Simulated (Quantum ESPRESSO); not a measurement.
# Collinear magnetic orders of two Cr on Al sites of AlN, 3.11 Å apart with Quantum ESPRESSO, part 2 of 2

Does two Cr on Al sites of AlN, 3.11 Å apart prefer parallel or opposed moments?

Quantum ESPRESSO 7.5; PBE; plane waves with GBRV 1.5 PBE potentials, no spin-orbit coupling.

So far, absolute magnetization (μB): step 2 (run 1 (ferro ++)) 6.39.

## (3) Run 2, typed as antiferro +−

The input, pw.in:

```
&CONTROL
  calculation = 'scf'
  prefix = 'pwscf'
  outdir = './tmp'
  pseudo_dir = './pseudo'
  disk_io = 'nowf'
/
&SYSTEM
  ibrav = 0
  celldm(1) = 8
  nat = 16
  ntyp = 4
  ecutwfc = 40
  ecutrho = 280
  nbnd = 60
  occupations = 'smearing'
  smearing = 'fd'
  degauss = 0.00367493
  nspin = 2
  starting_magnetization(1) = 0.2857
  starting_magnetization(2) = 0
  starting_magnetization(3) = 0
  starting_magnetization(4) = -0.2857
/
&ELECTRONS
  conv_thr = 3.2d-08
  electron_maxstep = 150
  mixing_beta = 0.3
/
ATOMIC_SPECIES
Cr1    51.9961 cr_pbe_v1.5.uspp.F.UPF
Al     26.9815 al_pbe_v1.uspp.F.UPF
N      14.0070 n_pbe_v1.2.uspp.F.UPF
Cr2    51.9961 cr_pbe_v1.5.uspp.F.UPF
CELL_PARAMETERS alat
   1.4702069249588    0.0000000000000    0.0000000000000
  -0.7351034624794    1.2732365191053    0.0000000000000
   0.0000000000000    0.0000000000000    1.1768269441107
ATOMIC_POSITIONS crystal
Cr1     0.1666666700    0.3333333300    0.0000000000
Al      0.3333333300    0.1666666700    0.5000000000
N       0.1666666700    0.3333333300    0.3820000000
N       0.3333333300    0.1666666700    0.8820000000
Cr2     0.1666666700    0.8333333300    0.0000000000
Al      0.3333333300    0.6666666700    0.5000000000
N       0.1666666700    0.8333333300    0.3820000000
N       0.3333333300    0.6666666700    0.8820000000
Al      0.6666666700    0.3333333300    0.0000000000
Al      0.8333333300    0.1666666700    0.5000000000
N       0.6666666700    0.3333333300    0.3820000000
N       0.8333333300    0.1666666700    0.8820000000
Al      0.6666666700    0.8333333300    0.0000000000
Al      0.8333333300    0.6666666700    0.5000000000
N       0.6666666700    0.8333333300    0.3820000000
N       0.8333333300    0.6666666700    0.8820000000
K_POINTS automatic
5 5 5 0 0 0
```

Command:

```
OMP_NUM_THREADS=1 mpirun -n 4 pw.x -nk 4 -in pw.in > pw.out
```

The program printed:

```text
[banner, memory and clock lines left out]
Program PWSCF v.7.5 starts

     Message from routine setup:
     using ibrav=0 with symmetry is DISCOURAGED, use correct ibrav instead

     bravais-lattice index     =            0
     lattice parameter (alat)  =       8.0000  a.u.
     unit-cell volume          =    1127.8987 (a.u.)^3
     number of atoms/cell      =           16
     number of atomic types    =            4
     number of electrons       =        86.00
     number of Kohn-Sham states=           60
     kinetic-energy cutoff     =      40.0000  Ry
     charge density cutoff     =     280.0000  Ry
     scf convergence threshold =      3.2E-08
     mixing beta               =       0.3000
     number of iterations used =            8  plain     mixing
     Exchange-correlation=  SLA  PW   PBX  PBC
                           (   1   4   3   4   0   0   0)

     celldm(1)=   8.000000  celldm(2)=   0.000000  celldm(3)=   0.000000
     celldm(4)=   0.000000  celldm(5)=   0.000000  celldm(6)=   0.000000

     crystal axes: (cart. coord. in units of alat)
               a(1) = (   1.470207   0.000000   0.000000 )
               a(2) = (  -0.735103   1.273237   0.000000 )
               a(3) = (   0.000000   0.000000   1.176827 )

     reciprocal axes: (cart. coord. in units 2 pi/alat)
               b(1) = (  0.680176  0.392700 -0.000000 )
               b(2) = (  0.000000  0.785400  0.000000 )
               b(3) = (  0.000000 -0.000000  0.849743 )

     PseudoPot. # 1 for Cr read from file:
     cr_pbe_v1.5.uspp.F.UPF
     Pseudo is Ultrasoft + core correction, Zval = 14.0

     PseudoPot. # 2 for Al read from file:
     al_pbe_v1.uspp.F.UPF
     Pseudo is Ultrasoft + core correction, Zval =  3.0

     PseudoPot. # 3 for N  read from file:
     n_pbe_v1.2.uspp.F.UPF
     Pseudo is Ultrasoft + core correction, Zval =  5.0

     PseudoPot. # 4 for Cr read from file:
     cr_pbe_v1.5.uspp.F.UPF
     Pseudo is Ultrasoft + core correction, Zval = 14.0

     atomic species   valence    mass     pseudopotential
     Cr1              14.00    51.99610     Cr( 1.00)
     Al                3.00    26.98150     Al( 1.00)
     N                 5.00    14.00700     N ( 1.00)
     Cr2              14.00    51.99610     Cr( 1.00)

     Starting magnetic structure
     atomic species   magnetization
     Cr1             0.286
     Al              0.000
     N               0.000
     Cr2            -0.286

      2 Sym. Ops. (no inversion) found ( 1 have fractional translation)

   Cartesian axes

     site n.     atom                  positions (alat units)
         1        Cr1    tau(   1) = (   0.0000000   0.4244122   0.0000000  )
         2        Al     tau(   2) = (   0.3675517   0.2122061   0.5884135  )
         3        N      tau(   3) = (   0.0000000   0.4244122   0.4495479  )
         4        N      tau(   4) = (   0.3675517   0.2122061   1.0379614  )
         5        Cr2    tau(   5) = (  -0.3675517   1.0610304   0.0000000  )
         6        Al     tau(   6) = (  -0.0000000   0.8488244   0.5884135  )
         7        N      tau(   7) = (  -0.3675517   1.0610304   0.4495479  )
         8        N      tau(   8) = (  -0.0000000   0.8488244   1.0379614  )
         9        Al     tau(   9) = (   0.7351035   0.4244122   0.0000000  )
        10        Al     tau(  10) = (   1.1026552   0.2122061   0.5884135  )
        11        N      tau(  11) = (   0.7351035   0.4244122   0.4495479  )
        12        N      tau(  12) = (   1.1026552   0.2122061   1.0379614  )
        13        Al     tau(  13) = (   0.3675517   1.0610304   0.0000000  )
        14        Al     tau(  14) = (   0.7351035   0.8488244   0.5884135  )
        15        N      tau(  15) = (   0.3675517   1.0610304   0.4495479  )
        16        N      tau(  16) = (   0.7351035   0.8488244   1.0379614  )

     number of k points=    39  Fermi-Dirac smearing, width (Ry)=  0.0037
                       cart. coord. in units 2pi/alat
        k(    1) = (   0.0000000   0.0000000   0.0000000), wk =   0.0080000
        k(    2) = (   0.0000000   0.0000000   0.1699485), wk =   0.0160000
        k(    3) = (   0.0000000   0.0000000   0.3398970), wk =   0.0160000
        k(    4) = (   0.0000000   0.1570800   0.0000000), wk =   0.0320000
        k(    5) = (   0.0000000   0.1570800   0.1699485), wk =   0.0320000
        [... 34 further k-points ...]

     Dense  grid:    89175 G-vectors     FFT dimensions: (  64,  64,  54)

     Smooth grid:    38515 G-vectors     FFT dimensions: (  48,  48,  40)

     Check: negative core charge=   -0.000002
     Generating pointlists ...
     new r_m :   0.1842 (alat units)  1.4736 (a.u.) for type    1
     new r_m :   0.1842 (alat units)  1.4736 (a.u.) for type    2
     new r_m :   0.1842 (alat units)  1.4736 (a.u.) for type    3
     new r_m :   0.1842 (alat units)  1.4736 (a.u.) for type    4

     Initial potential from superposition of free atoms

     starting charge      83.9851, renormalised to      86.0000

     negative rho (up, down):  8.522E-04 8.522E-04
     Starting wfcs are   76 randomized atomic wfcs

     Self-consistent Calculation

     iteration #  1     ecut=    40.00 Ry     beta= 0.30
     Davidson diagonalization with overlap
     ethr =  1.00E-02,  avg # of iterations =  3.2

     negative rho (up, down):  1.351E-03 1.351E-03

     total energy              =    -552.92704672 Ry
     estimated scf accuracy    <       3.86493831 Ry

     total magnetization       =     0.00 Bohr mag/cell
     absolute magnetization    =     5.61 Bohr mag/cell

     iteration #  2     ecut=    40.00 Ry     beta= 0.30
     Davidson diagonalization with overlap
     ethr =  4.49E-03,  avg # of iterations =  2.0

     negative rho (up, down):  1.880E-03 1.880E-03

     total energy              =    -553.36343428 Ry
     estimated scf accuracy    <       0.53969267 Ry

     total magnetization       =    -0.00 Bohr mag/cell
     absolute magnetization    =     5.75 Bohr mag/cell

     [... further iterations left out ...]

     iteration # 13     ecut=    40.00 Ry     beta= 0.30
     Davidson diagonalization with overlap
     ethr =  5.66E-10,  avg # of iterations =  2.0

     negative rho (up, down):  3.065E-03 3.065E-03

     total energy              =    -553.50386376 Ry
     estimated scf accuracy    <       0.00000015 Ry

     total magnetization       =    -0.00 Bohr mag/cell
     absolute magnetization    =     4.90 Bohr mag/cell

     iteration # 14     ecut=    40.00 Ry     beta= 0.30
     Davidson diagonalization with overlap
     ethr =  1.80E-10,  avg # of iterations =  2.5

     negative rho (up, down):  3.066E-03 3.066E-03

     Magnetic moment per site  (integrated on atomic sphere of radius R)
     atom   1 (R=0.184)  charge= 10.7343  magn=  1.7413
     atom   2 (R=0.184)  charge=  0.4635  magn= -0.0000
     atom   3 (R=0.184)  charge=  4.1661  magn= -0.0052
     atom   4 (R=0.184)  charge=  4.1526  magn=  0.0000
     atom   5 (R=0.184)  charge= 10.7343  magn= -1.7413
     atom   6 (R=0.184)  charge=  0.4635  magn= -0.0000
     atom   7 (R=0.184)  charge=  4.1661  magn=  0.0052
     atom   8 (R=0.184)  charge=  4.1526  magn=  0.0000
     atom   9 (R=0.184)  charge=  0.4629  magn= -0.0000
     atom  10 (R=0.184)  charge=  0.4626  magn=  0.0053
     atom  11 (R=0.184)  charge=  4.1790  magn= -0.0000
     atom  12 (R=0.184)  charge=  4.1685  magn= -0.0056
     atom  13 (R=0.184)  charge=  0.4629  magn= -0.0000
     atom  14 (R=0.184)  charge=  0.4626  magn= -0.0053
     atom  15 (R=0.184)  charge=  4.1790  magn= -0.0000
     atom  16 (R=0.184)  charge=  4.1685  magn=  0.0056

     End of self-consistent calculation

     [... lines left out ...]
     the Fermi energy is    11.0154 ev

!    total energy              =    -553.50386411 Ry
     estimated scf accuracy    <       0.00000003 Ry
     smearing contrib. (-TS)   =      -0.00301722 Ry
     internal energy E=F+TS    =    -553.50084689 Ry

     The total energy is F=E-TS. E is the sum of the following terms:
     one-electron contribution =    -283.38020395 Ry
     hartree contribution      =     188.83644266 Ry
     xc contribution           =    -115.35611799 Ry
     ewald contribution        =    -343.60096761 Ry

     total magnetization       =    -0.00 Bohr mag/cell
     absolute magnetization    =     4.90 Bohr mag/cell

     convergence has been achieved in  14 iterations
```

Wall time 1.9 min (4 MPI ranks of AMD EPYC 7B13 (Zen 3), shared host); peak memory 1.2 GiB; 7.5 min of CPU time.

Spin moment in the atom's sphere by atom:

```csv
atom,spin moment in the atom's sphere (μB)
Cr1,1.74
Al2,0.00
N3,-0.01
N4,0.00
Cr5,-1.74
Al6,0.00
N7,0.01
N8,0.00
Al9,0.00
Al10,0.01
N11,0.00
N12,-0.01
Al13,0.00
Al14,-0.01
N15,0.00
N16,0.01
```

This step gave:

| Item | Value |
| --- | --- |
| smearing term TS | 0.04105 eV |
| magnetization | 0 μB |
| absolute magnetization | 4.895 μB |
| final state | antiferromagnetic |

Spin density in the ac plane at fractional y = 0.333, with atoms of Cr and N and Al within 0.2 Å of it.

Ten even steps from '0' (-0.1 e/Å³) to '9' (2.4 e/Å³), each cell a mean:
```
02874000000000000
01111000000000000
00000000000000000
00000000000000000
00000000000000000
00000000000000000
00000000000000000
00000000000000000
00000000000000000
00000000000000000
00000000000000000
01232000000000000
02893000000000000
```
Columns run along a (6.2 Å), rows up along c (5.0 Å). Atoms in or near the plane, at fractional coordinates: Cr at (0.17, 0.00), N at (0.17, 0.38), Al at (0.67, 0.00), N at (0.67, 0.38).

Valence density in the ac plane at fractional y = 0.333, with atoms of Cr and N and Al within 0.2 Å of it. It is the smooth field of the valence electrons, not physical close to the nuclei.

Values in units of 1e0 e/Å³, 7 rows by 16 columns, each cell a mean:
```
0.5 2.4 7.8 7.2 1.8 0.5 0.5 0.5 0.4 0.2 0.2 0.1 0.2 0.4 0.5 0.5
0.2 0.2 0.2 0.2 0.2 0.2 0.3 0.3 0.2 0.1 0.1 0.1 0.2 0.2 0.3 0.3
0.2 0.2 0.2 0.2 0.2 0.2 0.1 0.1 0.2 0.2 0.2 0.2 0.2 0.2 0.1 0.1
0.4 1.1 2.0 1.9 0.9 0.4 0.2 0.2 0.4 1.1 2.1 2.0 1.0 0.4 0.2 0.2
0.5 1.6 3.0 2.9 1.3 0.4 0.2 0.2 0.5 1.6 3.0 2.9 1.3 0.4 0.2 0.2
0.2 0.6 1.2 1.1 0.5 0.2 0.1 0.1 0.2 0.4 0.8 0.7 0.4 0.2 0.1 0.1
0.5 3.8 9.7 9.5 2.6 0.4 0.2 0.2 0.2 0.1 0.3 0.3 0.1 0.2 0.2 0.2
```
Columns run along a (6.2 Å), rows up along c (5.0 Å). Atoms in or near the plane, at fractional coordinates: Cr at (0.17, 0.00), N at (0.17, 0.38), Al at (0.67, 0.00), N at (0.67, 0.38).

## (4) The states side by side

An order is kept where moments of 0.15 μB or more survive with the typed signs; meshes match where a doubled cell samples the same k points as the first cell.

Orders:

```csv
start,final state,typed order kept,energy over the lowest (meV a seeded atom),largest site moment (μB),net moment (μB a cell of the first run),mesh matched,CPU time (s)
ferro ++,ferromagnetic,yes,0,2.12,5.999,yes,411.5
antiferro +-,antiferromagnetic,yes,102.9,1.741,0,yes,451.5
```

## (5) Results

```json
{
 "lowest state found": "ferromagnetic (from ferro ++)",
 "largest site moment": "2.12 μB",
 "next state with moments": "antiferromagnetic, 103 meV a seeded atom higher"
}
```

Only these 2 starts were compared; other wavevectors, canted and longer-period orders were not. No Hubbard term acts here. In such compounds local and semilocal functionals without one often delocalise the d electrons, and can shrink or lose moments and miss the size, sign and order of the couplings. The cell was built by rule and the atoms were not relaxed, which can move these energies.

[Logs and program files are shortened in this print: banners, set-up blocks, solver, clock and traceback lines can be left out without a mark of their own.]

[Logs are printed without paths, hosts, clocks, repeated set-up lines and the standing remarks that a program may print on its own settings, such as how far it seeks lower states.]

[Hosts, paths, dates, database ids (printed as entryN), source tags and the programs' standing remarks are cut or masked in the printed files.]

[Where a cell is said to come from a database of computed structures, the database is the Materials Project.]
